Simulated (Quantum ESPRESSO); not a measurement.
# Carriers in Sc2AsP (invented, CuAu-ordered zincblende type), part 4 of 6

How do electrons and holes move in Sc2AsP (invented, CuAu-ordered zincblende type)? Find the band edges, their curvature and the transport coefficients against doping.

Quantum ESPRESSO 7.5; DFT PBEsol, scalar-relativistic, plane waves, GBRV ultrasoft pseudopotentials.

So far, gap on the ground-state mesh (eV): step 2 (a first look on a coarse mesh) 1.59; step 3 (relaxing the structure) 1.35. The relaxed cell has a = 4.219, c = 5.929 Å (conventional setting).

**5. Band mesh and path**

Transport needs the bands over the whole zone. They are solved at fixed density on 14×14×10 points, with empty bands.

nscf.in reads:

```
 &control
  verbosity = 'high'
    calculation='nscf',
    prefix='x',
    outdir='./tmp',
    pseudo_dir='./pseudo',
 /
 &system
  nbnd = 26
    ibrav=0,
    nat=4,
    ntyp=3,
    ecutwfc=40.0,
    ecutrho=240.0,
    occupations='fixed',
 /
 &electrons
  diago_full_acc = .true.
  diago_thr_init = 1.0d-9
    conv_thr=1.0d-12,
    mixing_beta=0.7,
    electron_maxstep=100,
 /
ATOMIC_SPECIES
 P      30.9738  P.upf
 As     74.9216  As.upf
 Sc     44.9559  Sc.upf
CELL_PARAMETERS angstrom
     4.218539363    0.000000000    0.000000000
     0.000000000    4.218539363    0.000000000
     0.000000000    0.000000000    5.928812734
ATOMIC_POSITIONS crystal
 P      0.000000000   0.000000000   0.000000000
 As     0.500000000   0.500000000   0.500000000
 Sc     0.000000000   0.500000000   0.240185600
 Sc     0.500000000   0.000000000   0.759814400
K_POINTS automatic
 14 14 10 0 0 0
```

Launch:

```bash
$ OMP_NUM_THREADS=1 mpirun -n 4 pw.x -nk 4 -in nscf.in > nscf.out
```

The log of the run:

```text
[banner, memory and clock lines left out]
Program PWSCF v.7.5

     Atomic positions and unit cell read from directory:
     ./tmp/x.save/

     Message from routine setup:
     using ibrav=0 with symmetry is DISCOURAGED, use correct ibrav instead

     G-vector sticks info

     bravais-lattice index     =            0
     lattice parameter (alat)  =       7.9719  a.u.
     unit-cell volume          =     712.0140 (a.u.)^3
     number of atoms/cell      =            4
     number of atomic types    =            3
     number of electrons       =        32.00
     number of Kohn-Sham states=           26
     kinetic-energy cutoff     =      40.0000  Ry
     charge density cutoff     =     240.0000  Ry
     Exchange-correlation= SLA  PW   PSX  PSC
                           (   1   4  10   8   0   0   0)

     celldm(1)=   7.971884  celldm(2)=   0.000000  celldm(3)=   0.000000
     celldm(4)=   0.000000  celldm(5)=   0.000000  celldm(6)=   0.000000

     crystal axes: (cart. coord. in units of alat)
               a(1) = (   1.000000   0.000000   0.000000 )
               a(2) = (   0.000000   1.000000   0.000000 )
               a(3) = (   0.000000   0.000000   1.405418 )

     reciprocal axes: (cart. coord. in units 2 pi/alat)
               b(1) = (  1.000000  0.000000  0.000000 )
               b(2) = (  0.000000  1.000000  0.000000 )
               b(3) = (  0.000000  0.000000  0.711532 )

     PseudoPot. # 1 for P  read from file:
     ./pseudo/P.upf
     Pseudo is Ultrasoft + core correction, Zval =  5.0
     Using radial grid of  903 points,  6 beta functions with:
                l(1) =   0
                l(2) =   0
                l(3) =   1
                l(4) =   1
                l(5) =   2
                l(6) =   2
     Q(r) pseudized with  8 coefficients,  rinner =    1.300   1.300   1.300
                                                       1.300   1.300

     PseudoPot. # 2 for As read from file:
     ./pseudo/As.upf
     Pseudo is Ultrasoft + core correction, Zval =  5.0
     Using radial grid of  875 points,  6 beta functions with:
                l(1) =   0
                l(2) =   0
                l(3) =   1
                l(4) =   1
                l(5) =   2
                l(6) =   2
     Q(r) pseudized with  8 coefficients,  rinner =    1.300   1.300   1.300
                                                       1.300   1.300

     PseudoPot. # 3 for Sc read from file:
     ./pseudo/Sc.upf
     Pseudo is Ultrasoft + core correction, Zval = 11.0
     Using radial grid of  849 points,  6 beta functions with:
                l(1) =   0
                l(2) =   0
                l(3) =   1
                l(4) =   1
                l(5) =   2
                l(6) =   2
     Q(r) pseudized with  6 coefficients,  rinner =    1.200   1.200   1.200
                                                       1.200   1.200

     atomic species   valence    mass     pseudopotential
     P                 5.00    30.97380     P ( 1.00)
     As                5.00    74.92160     As( 1.00)
     Sc               11.00    44.95590     Sc( 1.00)

      8 Sym. Ops. (no inversion) found

   Cartesian axes

     site n.     atom                  positions (alat units)
         1        P      tau(   1) = (   0.0000000   0.0000000   0.0000000  )
         2        As     tau(   2) = (   0.5000000   0.5000000   0.7027092  )
         3        Sc     tau(   3) = (   0.0000000   0.5000000   0.3375613  )
         4        Sc     tau(   4) = (   0.5000000   0.0000000   1.0678571  )

   Crystallographic axes

     site n.     atom                  positions (cryst. coord.)
         1        P      tau(   1) = (  0.0000000  0.0000000  0.0000000  )
         2        As     tau(   2) = (  0.5000000  0.5000000  0.5000000  )
         3        Sc     tau(   3) = (  0.0000000  0.5000000  0.2401856  )
         4        Sc     tau(   4) = (  0.5000000  0.0000000  0.7598144  )

     number of k points=   216
                       cart. coord. in units 2pi/alat
        k(    1) = (   0.0000000   0.0000000   0.0000000), wk =   0.0010204
        k(    2) = (   0.0000000   0.0000000   0.0711532), wk =   0.0020408
        k(    3) = (   0.0000000   0.0000000   0.1423064), wk =   0.0020408
        k(    4) = (   0.0000000   0.0000000   0.2134596), wk =   0.0020408
        k(    5) = (   0.0000000   0.0000000   0.2846128), wk =   0.0020408
        k(    6) = (   0.0000000   0.0000000  -0.3557659), wk =   0.0010204
        [...]

                       cryst. coord.
        k(    1) = (   0.0000000   0.0000000   0.0000000), wk =   0.0010204
        k(    2) = (   0.0000000   0.0000000   0.1000000), wk =   0.0020408
        k(    3) = (   0.0000000   0.0000000   0.2000000), wk =   0.0020408
        k(    4) = (   0.0000000   0.0000000   0.3000000), wk =   0.0020408
        k(    5) = (   0.0000000   0.0000000   0.4000000), wk =   0.0020408
        k(    6) = (   0.0000000   0.0000000  -0.5000000), wk =   0.0010204
        [...]

     Dense  grid:    44631 G-vectors     FFT dimensions: (  40,  40,  60)

     Smooth grid:    24273 G-vectors     FFT dimensions: (  36,  36,  45)

     Dynamical RAM for                 wfc:       1.21 MB

     Dynamical RAM for     wfc (w. buffer):       1.21 MB

     Dynamical RAM for           str. fact:       2.04 MB

     Dynamical RAM for           local pot:       0.00 MB

     Dynamical RAM for          nlocal pot:       3.34 MB

     Dynamical RAM for                qrad:       3.73 MB

     Dynamical RAM for          rho,v,vnew:       4.24 MB

     Dynamical RAM for           G-vectors:       2.74 MB

     Dynamical RAM for          h,s,v(r/c):       0.12 MB

     Dynamical RAM for          <psi|beta>:       0.03 MB

     Dynamical RAM for                 psi:       2.41 MB

     Dynamical RAM for                hpsi:       2.41 MB

     Dynamical RAM for                spsi:       2.41 MB

     Dynamical RAM for      wfcinit/wfcrot:       2.43 MB

     Dynamical RAM for           addusdens:      32.52 MB

     Check: negative core charge=   -0.000002

     The potential is recalculated from file :
     ./tmp/x.save/charge-density

     Starting wfcs are   34 randomized atomic wfcs

     Band Structure Calculation
     Davidson diagonalization with overlap

     Computing kpt #:     1  of    54 on this pool

     Computing kpt #:     2  of    54 on this pool

     Computing kpt #:     3  of    54 on this pool

     Computing kpt #:     4  of    54 on this pool

     Computing kpt #:     5  of    54 on this pool

     Computing kpt #:     6  of    54 on this pool

     Computing kpt #:     7  of    54 on this pool

     Computing kpt #:     8  of    54 on this pool

     Computing kpt #:     9  of    54 on this pool

     Computing kpt #:    10  of    54 on this pool

     Computing kpt #:    11  of    54 on this pool

     Computing kpt #:    12  of    54 on this pool

     Computing kpt #:    13  of    54 on this pool

     Computing kpt #:    14  of    54 on this pool

     Computing kpt #:    15  of    54 on this pool

     Computing kpt #:    16  of    54 on this pool

[...]
Computing kpt #:    47  of    54 on this pool

     Computing kpt #:    48  of    54 on this pool

     Computing kpt #:    49  of    54 on this pool

     Computing kpt #:    50  of    54 on this pool

     Computing kpt #:    51  of    54 on this pool

     Computing kpt #:    52  of    54 on this pool

     Computing kpt #:    53  of    54 on this pool

     Computing kpt #:    54  of    54 on this pool

     ethr =  1.00E-09,  avg # of iterations = 41.6

     End of band structure calculation

          k = 0.0000 0.0000 0.0000 (  2987 PWs)   bands (ev):

   -43.5246 -43.5213 -22.2770 -22.2537 -22.2537 -22.2358 -22.2272 -22.2272
    -4.3194  -3.1416   2.6891   4.2465   4.2465   4.3138   4.8768   4.8768
     6.3228   7.6500   7.6995   7.9650   8.3062   8.4990   8.4990   8.7424
    11.2587  11.2587

          k = 0.0000 0.0000 0.0712 (  3003 PWs)   bands (ev):

   -43.5246 -43.5214 -22.2760 -22.2535 -22.2535 -22.2368 -22.2274 -22.2274
    -4.2986  -3.1685   2.7101   4.2404   4.2520   4.2520   4.8591   4.8591
     6.3466   7.6590   7.6633   8.0727   8.2895   8.5587   8.5587   8.8551
    11.1619  11.1619

          k = 0.0000 0.0000 0.1423 (  3011 PWs)   bands (ev):

   -43.5243 -43.5216 -22.2732 -22.2530 -22.2530 -22.2398 -22.2279 -22.2279
    -4.2390  -3.2441   2.7749   4.0471   4.2680   4.2680   4.8122   4.8122
     6.4195   7.5434   7.7018   8.2421   8.3791   8.7312   8.7312   9.1621
    10.9039  10.9039

          k = 0.0000 0.0000 0.2135 (  3046 PWs)   bands (ev):

   -43.5240 -43.5219 -22.2688 -22.2523 -22.2523 -22.2444 -22.2287 -22.2287
    -4.1505  -3.3525   2.8878   3.7901   4.2916   4.2916   4.7518   4.7518
     6.5431   7.3691   7.7611   8.1718   8.8426   8.9987   8.9987   9.5884
    10.5467  10.5467

     [... levels at further points cut ...]
          k =-0.5000-0.5000-0.3558 (  3080 PWs)   bands (ev):

   -43.5214 -43.5214 -22.2755 -22.2683 -22.2576 -22.2507 -22.2507 -22.2408
    -3.4738  -2.9328   3.3723   3.3723   3.7732   3.7732   4.6565   4.6739
     6.3521   6.5494   7.5482   7.5482   8.2279   8.2279   8.5962   8.8268
     9.4736   9.4736

     highest occupied, lowest unoccupied level (ev):     4.8768    6.2240

     XML data file, pseudopotentials, collected wavefunctions
```

Wall time 66 s (4 MPI ranks of Arm Neoverse V2, shared host); peak memory 0.09 GiB.

Numbers from this step:

- gap on the band mesh: 1.347 eV

(Continued in part 5 of 6.)

[Launcher and loader lines and one remark on files are left out of these logs.]

[Logs are printed without paths, hosts, clocks, repeated set-up lines and the standing remarks that a program may print on its own settings, such as how far it seeks lower states.]

[Hosts, paths, dates, database ids (printed as entryN), source tags and the programs' standing remarks are cut or masked in the printed files.]
